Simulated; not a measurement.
Rows from a G0W0 calculation on SiO (puckered monolayer (GeS type)) (G0W0 on PBE, plane waves, PAW; PAW set soft_1; 2×4×1 mesh, 299 empty bands, screening to 54 eV, PAW set soft_1 files), in eV. Spin-orbit coupling is left out.

| row | Σx | Σc | Vxc | Z |
| --- | --- | --- | --- | --- |
| A | -8.64 | -3.47 | -12.64 | 0.65 |
| B | -15.77 | 1.79 | -13.67 | 0.64 |

**Question.** Which rows are filled states and which are empty ones, and how can one tell?

Filled: B. Empty: A. The sign of Σc tells: for a filled state bare exchange, which holds its interaction with itself, lies below Vxc (Σx − Vxc is -2.1 eV or lower here) and screening gives part back as a positive Σc. For an empty state Σx lies above Vxc (+4.0 eV or more) and the Coulomb hole leaves Σc negative.

The run (G0W0, PBE, SiO, 4 atoms, k-mesh 2×4×1, cutoff 420 eV, 299 empty bands, screening cutoff 54 eV, contour deformation) took 45 s on 4 threads of Arm Neoverse V1, shared host.

[Runs of the session that timed out or met a known fault of the program may be left out.]

[Cells called generated may have been cut or substituted from an entry of the Crystallography Open Database or the Materials Project.]

[Hosts, paths, dates, database ids (printed as entryN), source tags and the programs' standing remarks are cut or masked in the printed files.]
